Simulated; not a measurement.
# Ag wire along [110], 2 atoms a period: bands by functional and under strain, part 2 of 3

Wanted: the relaxed geometry and the bands of the Ag wire along [110], 2 atoms a period.

DFT PBE, plane waves, PAW; relaxation of a wire's period (the session's first sound run).

So far. Step 2 (The relaxed wire): The cell's length comes to 2.725 Å with spin left out.

## 3. Bands of the perfect wire

This step: DFT PBE, plane waves, PAW; channels and complex bands of a perfect wire.

At the relaxed period the Bloch states of the perfect wire are found at each energy: those that move forward count the open channels, and those that decay describe how a disturbance dies away inside the wire itself. An energy step of 0.035 eV is under the 0.039 eV that the program asks for its thermal average at 300 K.

input.yaml reads:

```yaml
crystal:
  lattice:
    - [8.875, 0.0, 0.0]
    - [0.0, 8.267, 0.0]
    - [0.0, 0.0, 2.7249473375]
  atoms:
    - { symbol: Ag, position: [0.394325094, 0.407961424, 0.0] }
    - { symbol: Ag, position: [0.605674906, 0.592068402, 0.5] }
kpoints:
  mp_grid: { grid: [1, 1, 30] }
  band_path: { path: ["Γ", Z], npoints: 50 }
scf:
  occupations: { method: fermi_dirac, width: 0.05 }
hamiltonian:
  xc: pbe
output:
  transmission:
    e_range: [-2, 2]
    de: 0.035
    kmesh: [1, 1]
    reduced_basis: true
    leads: [[0, 0]]
  dos: { e_range: [-5, 4] }
  write_potential: true
  write_density: true
  volumetric_format: npy
  elf: true
```

Launch:

```
$ dft run input.yaml --threads 8 --pin off --max-ram 16384MiB --backend cpu --events-out ev --progress --plain --runs-dir out
```

Numbers of over 12 decimals in the logs are rounded to 6 here.

What it wrote:

```text
[...]
Crystal: 2 atoms, lattice volume = 199.928 Å³
Basis set: ecut = 420 eV, 3955 PW (Γ)
Bands: 23, of which v1, the nominal top of the filled ones, is band 19 counted from 1 (18 counted from 0)
Symmetry: 4 space group operations
[...]
k-points: 16 of 30
[...]
SCF iter   1: F=—  HF=-15179.141224 eV  |F-HF|=—  |Δ(HF+E_count)|=         —  Δρ=1.11e-3  dr2=6.58e-3  ethr=1.77e-3  ⟨swp⟩=6.1  Hψ=1660  notcnv=0
[...]
SCF iter   7: F=-15179.141082 eV  HF=-15179.141082 eV  |F-HF|=1.42e-8  |Δ(HF+E_count)|=   5.11e-7  Δρ=2.73e-6  dr2=1.59e-8  ethr=2.63e-10  ⟨swp⟩=4.9  Hψ=1041  notcnv=0
SCF 1 converged in 7 iterations: F = -15179.141082 eV  dr2 = 1.59e-8
[...]
NSCF: frozen V_eff on 51 k-points
transmission: 4 of 24 steps passed
transmission: 8 of 24 steps passed
[...]
transmission: 24 of 24 steps passed
WARN: The output density's exchange-correlation potential varies sharply where the density is thin. Do not read a vacuum level from v_tot or v_xc, or from such a field of the output density. On a cell that repeats whose density bears no net charge and no dipole along the vacuum's axis use v_es (v_loc + v_h of the components); under efield.dipole_correction with no amplitude use v_es + v_field, which holds any externa [...]
SCF converged after 7 iterations
Free energy (F): -15179.141082 eV
[...]
Internal energy: -15179.133855 eV  (E = F + TS)
E sigma→0 (E₀):  -15179.137468 eV
Entropy (-TS):   -0.007226 eV (-3.613 meV/atom)
Fermi energy:    -0.700113 eV
[...]
--- Band table (eV; the first three rows and the last of 16) ---
  k-point 0: bands = [... 15 lower, -3.5382, -3.5335, -3.3756, -3.0767, -1.0068, 1.2102, 1.4542, 2.7501]
  k-point 1: bands = [... 15 lower, -3.5498, -3.5313, -3.3972, -3.0875, -0.9817, 1.2464, 1.4936, 2.7765]
  k-point 2: bands = [... 15 lower, -3.5809, -3.5299, -3.4595, -3.1104, -0.9075, 1.3529, 1.6090, 2.8552]
  k-point 15: bands = [... 15 lower, -3.7884, -3.1935, -3.1935, 1.8617, 1.8617, 4.6848, 4.6848, 6.5817]
--- Transmission ---
  basis      : 643 plane waves across, 4 finite elements along
  points     : 1, standing for a mesh of 1 x 1
  filling    : by the input's occupations and mesh, since the crystals that have channels conduct as metals do. If one of these is a semiconductor, that mesh has misplaced its level
  energies   : 115 from -2.000000 to 1.990000 eV about the Fermi level, 0.035000 eV apart; the leads are filled to 0.000000 eV, and channels, transmission and decay are at -0.005000 eV
  crystal 0  : Ag2, at the sites [0, 0], period 2.7249 Å: whole cells are its period
    offset         : up to 0.0000 Å between an atom of the period and one for which it stands
    filled         : 10.5 meV under the level at which it is neutral
    channels       : 2.000000e0 a spin
    conductance    : 2.1121e14 S/m² at 300 K; may be off by some 0.0 % by where its bands' edges are placed, 0.0 % from the distance to neutral
```

Elapsed: 19 s, on 8 threads of Arm Neoverse V2, shared host; peak memory 1 GiB; 1.8 min of CPU time.

This step gave:

```
channels at the energy nearest the Fermi level, one spin : 2
conductance of the lead as this run defines it           : 2.000 G₀
band gap                                                 : 0 eV
```

Open channels of the lead, one spin against energy, zero at the Fermi level:

```csv
energy (eV),"open channels of the lead, one spin"
-2.00,1
-1.90,1
-1.79,1
-1.69,1
-1.58,1
-1.48,1
-1.37,1
-1.23,1
-1.12,1
-1.02,1
-0.92,1
-0.81,1
-0.70,1
-0.60,1
-0.49,1
-0.39,1
-0.28,2
-0.18,2
-0.07,2
-0.01,2
0.07,2
0.17,2
0.28,2
0.38,2
0.48,2
0.59,2
0.69,2
0.80,2
0.91,2
1.01,2
1.11,2
1.22,2
1.36,2
1.47,2
1.57,2
1.68,2
1.78,2
1.89,2
1.99,3
```

The slowest values at each energy, most degenerate partners merged, listed up to 1.5 1/Å. The Im kz of the slowest decaying states by energy, zero at the Fermi level:

| energy (eV) | decay 1 (Å⁻¹) | decay 2 (Å⁻¹) | decay 3 (Å⁻¹) | decay 4 (Å⁻¹) |
| --- | --- | --- | --- | --- |
| -2.000 | 0.309 | 0.353 | 0.368 | 0.477 |
| -1.790 | 0.356 | 0.403 | 0.421 | 0.472 |
| -1.615 | 0.383 | 0.425 | 0.462 | 0.468 |
| -1.405 | 0.407 | 0.441 | 0.445 | 0.516 |
| -1.195 | 0.412 | 0.425 | 0.460 | 0.558 |
| -0.985 | 0.371 | 0.437 | 0.469 | 0.595 |
| -0.810 | 0.327 | 0.444 | 0.473 | 0.611 |
| -0.600 | 0.256 | 0.449 | 0.475 | 0.622 |
| -0.390 | 0.139 | 0.450 | 0.473 | 0.630 |
| -0.215 | 0.448 | 0.468 | 0.635 | 0.704 |
| -0.005 | 0.443 | 0.459 | 0.638 | 0.729 |
| 0.205 | 0.435 | 0.446 | 0.639 | 0.752 |
| 0.415 | 0.423 | 0.429 | 0.637 | 0.773 |
| 0.590 | 0.411 | 0.411 | 0.633 | 0.790 |
| 0.800 | 0.386 | 0.392 | 0.626 | 0.809 |
| 1.010 | 0.355 | 0.369 | 0.617 | 0.827 |
| 1.185 | 0.324 | 0.347 | 0.606 | 0.841 |
| 1.395 | 0.278 | 0.314 | 0.590 | 0.856 |
| 1.605 | 0.218 | 0.272 | 0.571 | 0.829 |
| 1.815 | 0.124 | 0.218 | 0.548 | 0.798 |

Electronic bands along the path, in eV, zero at the Fermi level:

| point | band 16 | band 17 | band 18 | band 19 | band 20 | band 21 | band 22 | band 23 |
| --- | --- | --- | --- | --- | --- | --- | --- | --- |
| Γ | -2.84 | -2.83 | -2.68 | -2.38 | -0.31 | 1.91 | 2.15 | 3.45 |
| halfway | -3.04 | -3.02 | -3.02 | -1.80 | 0.97 | 3.62 | 3.93 | 4.83 |
| Z | -3.09 | -2.49 | -2.49 | 2.56 | 2.56 | 5.38 | 5.38 | 7.28 |

Electrostatic potential energy in the ca plane at fractional y = 0.408, with atoms of Ag within 0.2 Å of it. With pseudopotentials it is smooth inside the atoms' cores, unlike the true potential.

Ten even steps from '0' (-37 eV) to '9' (4 eV), each cell a mean:
```
99999999999999
99999999999999
99999999999999
99999999999999
99999999999999
99999999999999
99999999999999
99999999999999
99999999999999
99999999999999
99999999999999
67788999998877
22346899986432
00014688864100
00013688863100
00125788875210
44568899988654
88899999999988
99999999999999
99999999999999
99999999999999
99999999999999
99999999999999
99999999999999
```
Columns run along c (2.7 Å; values clipped at the 3rd and 97th percentile), rows up along a (8.9 Å). Atoms in or near the plane, at fractional coordinates: Ag at (0.00, 0.39).

ELF in the ca plane at fractional y = 0.408, with atoms of Ag within 0.2 Å of it. It is the smooth field of the valence electrons, not physical close to the nuclei.

Ten even steps from '0' (0.00) to '9' (0.84), each cell a mean:
```
00000000000000
00000000000000
00000000000000
00000000000000
00000000000000
00001111111000
01111111111111
11111111111111
11111122211111
11111222221111
22222222222222
33222222222223
65543222223455
88764222224678
99864322234689
77654222224567
44432222222344
22222222222222
11111111111111
11111111111111
00000000000000
00000000000000
00000000000000
00000000000000
```
Columns run along c (2.7 Å), rows up along a (8.9 Å). Atoms in or near the plane, at fractional coordinates: Ag at (0.00, 0.39).

Valence density in the ca plane at fractional y = 0.408, with atoms of Ag within 0.2 Å of it. It is the smooth field of the valence electrons, not physical close to the nuclei.

Ten steps, logarithmic in the rise over the least value, from '0' (0 e/Å³) to '9' (19 e/Å³), each cell a mean:
```
00000000000000
00000000000000
00000000000000
00000000000000
00000000000000
00000000000000
00000000000000
00000000000000
00000000000000
00000000000000
11110000000111
33221111111223
76543211123456
99864221224689
99875321235789
88754211124578
54432111112344
11110000000111
00000000000000
00000000000000
00000000000000
00000000000000
00000000000000
00000000000000
```
Columns run along c (2.7 Å), rows up along a (8.9 Å). Atoms in or near the plane, at fractional coordinates: Ag at (0.00, 0.39).

By hand: the program gives 2.1121 × 10^14 S/m² over the cell's cross-section of 73.37 Å² = 7.337 × 10^-19 m², so one cell conducts 1.550 × 10^-4 S. Divided by G0 = 2e²/h = 7.748 × 10^-5 S this is 2.00 G0, a resistance of 6.45 kΩ.

At the computed energy nearest the Fermi level there are 2 channels a spin, and the thermal average gives 2.00 G₀.

## 4. Levels at the same atoms, level LDA, cutoff 420 eV

This step: DFT LDA, plane waves, PAW; bands of a perfect wire at the PBE geometry.

The atoms stay at the PBE geometry and the functional changes. At fixed atoms LDA and the gradient-corrected functionals usually give like bands; this run checks that. Against the first PBE run of this kind, the mesh along the wire has 23 points against 30.

input.yaml, the sections that differ from step 3:

```yaml
kpoints:
  mp_grid: { grid: [1, 1, 23] }
  band_path: { path: ["Γ", Z], npoints: 50 }
hamiltonian:
  xc: lda
# crystal, scf: as in step 3
# output: removed
```

What it wrote:

```text
[...]
Crystal: 2 atoms, lattice volume = 199.928 Å³
Basis set: ecut = 420 eV, 3955 PW (Γ)
Bands: 23, of which v1, the nominal top of the filled ones, is band 19 counted from 1 (18 counted from 0)
Symmetry: 4 space group operations
[...]
k-points: 12 of 23
[...]
SCF iter   1: F=—  HF=-14913.304579 eV  |F-HF|=—  |Δ(HF+E_count)|=         —  Δρ=5.43e-3  dr2=6.05e-2  ethr=1.77e-3  ⟨swp⟩=6.3  Hψ=1260  notcnv=0
[...]
SCF iter   8: F=-14913.288189 eV  HF=-14913.288189 eV  |F-HF|=3.76e-9  |Δ(HF+E_count)|=   4.39e-8  Δρ=1.32e-6  dr2=5.35e-9  ethr=2.63e-10  ⟨swp⟩=4.2  Hψ=711  notcnv=0
SCF 1 converged in 8 iterations: F = -14913.288189 eV  dr2 = 5.35e-9
[...]
SCF converged after 8 iterations
Free energy (F): -14913.288189 eV
[...]
Internal energy: -14913.278889 eV  (E = F + TS)
E sigma→0 (E₀):  -14913.283539 eV
Entropy (-TS):   -0.009300 eV (-4.650 meV/atom)
Fermi energy:    -1.063051 eV
[...]
--- Band table (eV; the first three rows and the last of 12) ---
  k-point 0: bands = [... 15 lower, -3.9390, -3.8726, -3.7075, -3.4120, -1.4205, 0.8338, 1.1526, 2.5211]
  k-point 1: bands = [... 15 lower, -3.9335, -3.8919, -3.7448, -3.4329, -1.3780, 0.8961, 1.2219, 2.5670]
  k-point 2: bands = [... 15 lower, -3.9384, -3.9286, -3.8487, -3.4719, -1.2537, 1.0770, 1.4214, 2.7027]
  k-point 11: bands = [... 15 lower, -4.1011, -3.5812, -3.5193, 0.9340, 1.8212, 3.9554, 4.6345, 5.9429]
```

Elapsed: 1.2 s, on 8 threads; peak memory 0.48 GiB; 7.3 s of CPU time.

Numbers from this step:

- energy at zero smearing: -14913.2835 eV

The electronic bands at the labelled points (eV, zero at the Fermi level):

| point | band 16 | band 17 | band 18 | band 19 | band 20 | band 21 | band 22 | band 23 |
| --- | --- | --- | --- | --- | --- | --- | --- | --- |
| Γ | -2.88 | -2.81 | -2.64 | -2.35 | -0.36 | 1.90 | 2.22 | 3.58 |
| halfway | -3.01 | -3.00 | -2.98 | -1.88 | 0.91 | 3.62 | 4.05 | 4.98 |
| Z | -3.06 | -2.48 | -2.48 | 2.47 | 2.47 | 5.33 | 5.33 | 7.29 |

Bands cross the Fermi level, as under PBE at the relaxed period.

## 5. Levels at the same atoms, level PBEsol, cutoff 420 eV

This step: DFT PBEsol, plane waves, PAW; bands of a perfect wire at the PBE geometry.

The atoms stay at the PBE geometry and the functional changes. At fixed atoms LDA and the gradient-corrected functionals usually give like bands; this run checks that. Against the first PBE run of this kind, the mesh along the wire has 23 points against 30.

Changes to input.yaml since step 4:

```diff
@@ -14,2 +14,2 @@
 hamiltonian:
-  xc: lda
+  xc: pbesol
```

What it wrote:

```text
[...]
Crystal: 2 atoms, lattice volume = 199.928 Å³
Basis set: ecut = 420 eV, 3955 PW (Γ)
Bands: 23, of which v1, the nominal top of the filled ones, is band 19 counted from 1 (18 counted from 0)
Symmetry: 4 space group operations
[...]
k-points: 12 of 23
[...]
Fermi energy:    -0.758842 eV
[...]
--- Band table (eV; the first three rows and the last of 12) ---
  k-point 0: bands = [... 15 lower, -3.6612, -3.6300, -3.4658, -3.1657, -1.1142, 1.1265, 1.4080, 2.7775]
  k-point 1: bands = [... 15 lower, -3.6571, -3.6493, -3.5028, -3.1847, -1.0718, 1.1887, 1.4764, 2.8231]
  k-point 2: bands = [... 15 lower, -3.6961, -3.6581, -3.6061, -3.2165, -0.9474, 1.3693, 1.6734, 2.9582]
  k-point 11: bands = [... 15 lower, -3.8589, -3.3297, -3.2675, 1.2196, 2.0990, 4.2907, 4.9582, 6.2463]
[key lines of the parts left out:]
SCF converged after 7 iterations
Free energy (F): -15041.913479 eV
```

The job ended after 1.1 s (8 threads; peak memory 0.49 GiB).

Bands cross the Fermi level, as under PBE at the relaxed period.

## 6. Another level of theory, level r2SCAN, cutoff 500 eV

This step: DFT r2SCAN, plane waves, PAW; bands of a perfect wire at the PBE geometry.

The atoms stay at the PBE geometry and the functional changes. r2SCAN also reads the kinetic-energy density; it often gives larger moments and wider gaps than PBE, at a higher cost. Against the first PBE run of this kind, the cutoff is 500 eV against 420 and the mesh along the wire has 23 points against 30.

Changes to input.yaml since step 5:

```diff
@@ -14,2 +14,2 @@
 hamiltonian:
-  xc: pbesol
+  xc: r2scan
```

What it wrote:

```text
[...]
Crystal: 2 atoms, lattice volume = 199.928 Å³
Basis set: ecut = 500 eV, 5011 PW (Γ), exchange–correlation on 288×256×80 points (64 copies of the dense FFT grid, shifted against one another)
Bands: 23, of which v1, the nominal top of the filled ones, is band 19 counted from 1 (18 counted from 0)
Symmetry: 4 space group operations
[...]
k-points: 12 of 23
[...]
Fermi energy:    -0.609421 eV
[...]
--- Band table (eV; the first three rows and the last of 12) ---
  k-point 0: bands = [... 15 lower, -3.8755, -3.7103, -3.6960, -3.3910, -0.9892, 1.2782, 1.5963, 2.9277]
  k-point 1: bands = [... 15 lower, -3.8946, -3.7466, -3.7055, -3.3930, -0.9453, 1.3404, 1.6644, 2.9737]
  k-point 2: bands = [... 15 lower, -3.9411, -3.8483, -3.7535, -3.3677, -0.8161, 1.5217, 1.8615, 3.1103]
  k-point 11: bands = [... 15 lower, -4.1018, -3.5338, -3.4719, 1.4958, 2.4145, 4.6212, 5.3241, 6.5325]
[key lines of the parts left out:]
SCF converged after 7 iterations
Free energy (F): -15205.467030 eV
```

The job ended after 2.5 s (8 threads; peak memory 0.87 GiB).

The electronic bands at the labelled points (eV, zero at the Fermi level):

```csv
point,band 16,band 17,band 18,band 19,band 20,band 21,band 22,band 23
Γ,-3.27,-3.10,-3.09,-2.78,-0.38,1.89,2.21,3.54
halfway,-3.46,-3.44,-3.42,-1.96,0.95,3.64,4.04,4.95
Z,-3.51,-2.88,-2.88,2.59,2.59,5.55,5.55,7.45
```

Bands cross the Fermi level, as under PBE at the relaxed period.

## 7. Two-component spinors

This step: DFT PBE, plane waves, fully relativistic PAW; bands of a perfect wire with spin-orbit coupling.

Spin-orbit coupling mixes the spins and splits bands that cross or touch without it, so it can open or close channels. Fully relativistic datasets take the place of the scalar ones. Against the first PBE run of this kind, the mesh along the wire has 19 points against 30.

input.yaml, the sections that differ from step 6:

```yaml
kpoints:
  mp_grid: { grid: [1, 1, 19] }
  band_path: { path: ["Γ", Z], npoints: 50 }
hamiltonian:
  xc: pbe
  pseudopotentials: { kind: paw_fr }
magnetization:
  noncollinear: true
  spin_orbit: true
# crystal, scf: as in step 6
```

What it wrote:

```text
[...]
non-collinear run that drives no moment, with spin-orbit: no starting moment large enough to seed its density (crystal.atoms[].spin), no starting occupations that ask for one, no magnetisation constraint and no magnetic field, so the semilocal B_xc is pinned to zero
Crystal: 2 atoms, lattice volume = 199.928 Å³
Basis set: ecut = 420 eV, 3955 PW (Γ)
Bands: 46, of which v1, the nominal top of the filled ones, is band 38 counted from 1 (37 counted from 0)
Symmetry: 4 space group operations + 4 with time reversal
[...]
k-points: 10 of 19
Projection manifold: j_resolved (fully-relativistic pseudo-atomic orbitals)
[...]
SCF iter   1: F=—  HF=-15184.017812 eV  |F-HF|=—  |Δ(HF+E_count)|=         —  Δρ=1.64e-2  dr2=7.51e-1  dr2_m=0.00e0 (ungated)  ethr=1.87e-3  |M|=0.00e0 ∫|m|=0.00e0 μB  |m|>n=0.0e0 m-floor=0.0e0 τ_xc=0.0e0  β_m=1.00  ⟨swp⟩=1.8  Hψ=1507  notcnv=0
[...]
spin=Noncollinear: LDOS preconditioning applied to the charge; magnetization (m_x, m_y, m_z) channels mix plain (no charge-response kernel on spin).
SCF iter   2: F=—  HF=-15184.243105 eV  |F-HF|=—  |Δ(HF+E_count)|=   2.25e-1  Δρ=2.45e-2  dr2=1.42e0  dr2_m=0.00e0 (ungated)  ethr=1.87e-3  |M|=0.00e0 ∫|m|=0.00e0 μB  |m|>n=0.0e0 m-floor=0.0e0 τ_xc=0.0e0  β_m=0.52  ⟨swp⟩=3.1  Hψ=593  notcnv=0
[...]
SCF iter   8: F=-15183.828055 eV  HF=-15183.828055 eV  |F-HF|=1.01e-8  |Δ(HF+E_count)|=   1.58e-6  Δρ=4.49e-6  dr2=8.63e-8  dr2_m=0.00e0 (ungated)  ethr=2.63e-10  |M|=0.00e0 ∫|m|=0.00e0 μB  |m|>n=0.0e0 m-floor=0.0e0 τ_xc=0.0e0  ⟨swp⟩=7.7  Hψ=767  notcnv=0
SCF 1 converged in 8 iterations: F = -15183.828055 eV  dr2 = 8.63e-8
[...]
SCF converged after 8 iterations
Magnetization: |M| = 0.0000 μB,  M = (+0.0000, +0.0000, +0.0000) μB
Absolute magnetization: 0.0000 μB (∫|m|)
  site 0: m = (+0.0000, +0.0000, +0.0000) μB, |m| = 0.0000 μB  (R = 1.12 Å)
  site 1: m = (+0.0000, +0.0000, +0.0000) μB, |m| = 0.0000 μB  (R = 1.12 Å)
Free energy (F): -15183.828055 eV
[...]
Internal energy: -15183.816942 eV  (E = F + TS)
E sigma→0 (E₀):  -15183.822498 eV
Entropy (-TS):   -0.011114 eV (-5.557 meV/atom)
Fermi energy:    -0.742990 eV
[...]
--- Band table (eV; the first three rows and the last of 10) ---
  k-point 0: bands = [... 34 lower, -3.2522, -3.2522, -3.0020, -3.0020, -1.0022, -1.0022, 1.2216, 1.2216, ... 4 higher]
  k-point 1: bands = [... 34 lower, -3.2978, -3.2978, -3.0281, -3.0281, -0.9400, -0.9400, 1.3113, 1.3113, ... 4 higher]
  k-point 2: bands = [... 34 lower, -3.4113, -3.4113, -3.0548, -3.0548, -0.7593, -0.7593, 1.5687, 1.5687, ... 4 higher]
  k-point 9: bands = [... 34 lower, -3.1147, -3.1147, 1.3060, 1.3060, 2.3543, 2.3543, 4.3422, 4.3422, ... 4 higher]
```

It took 8.7 s on 8 threads; peak memory 1.2 GiB; 66 s of CPU time.

Numbers from this step:

- energy at zero smearing: -15183.8225 eV

Electronic bands along the path, in eV, zero at the Fermi level:

```
  point  band 37  band 38  band 39  band 40  band 41  band 42  band 43  band 44
      Γ    -2.26    -2.26    -0.26    -0.26     1.96     1.96     2.19     2.19
halfway    -1.73    -1.73     1.02     1.02     3.68     3.68     3.97     3.97
      Z     2.62     2.62     2.62     2.62     5.43     5.43     5.43     5.43
```

Bands cross the Fermi level, as under PBE at the relaxed period, with no moment.

(Part 2 of 3 ends here.)

[Logs are printed without paths, hosts, clocks, repeated set-up lines and the standing remarks that a program may print on its own settings, such as how far it seeks lower states.]

[Hosts, paths, dates, database ids (printed as entryN), source tags and the programs' standing remarks are cut or masked in the printed files.]
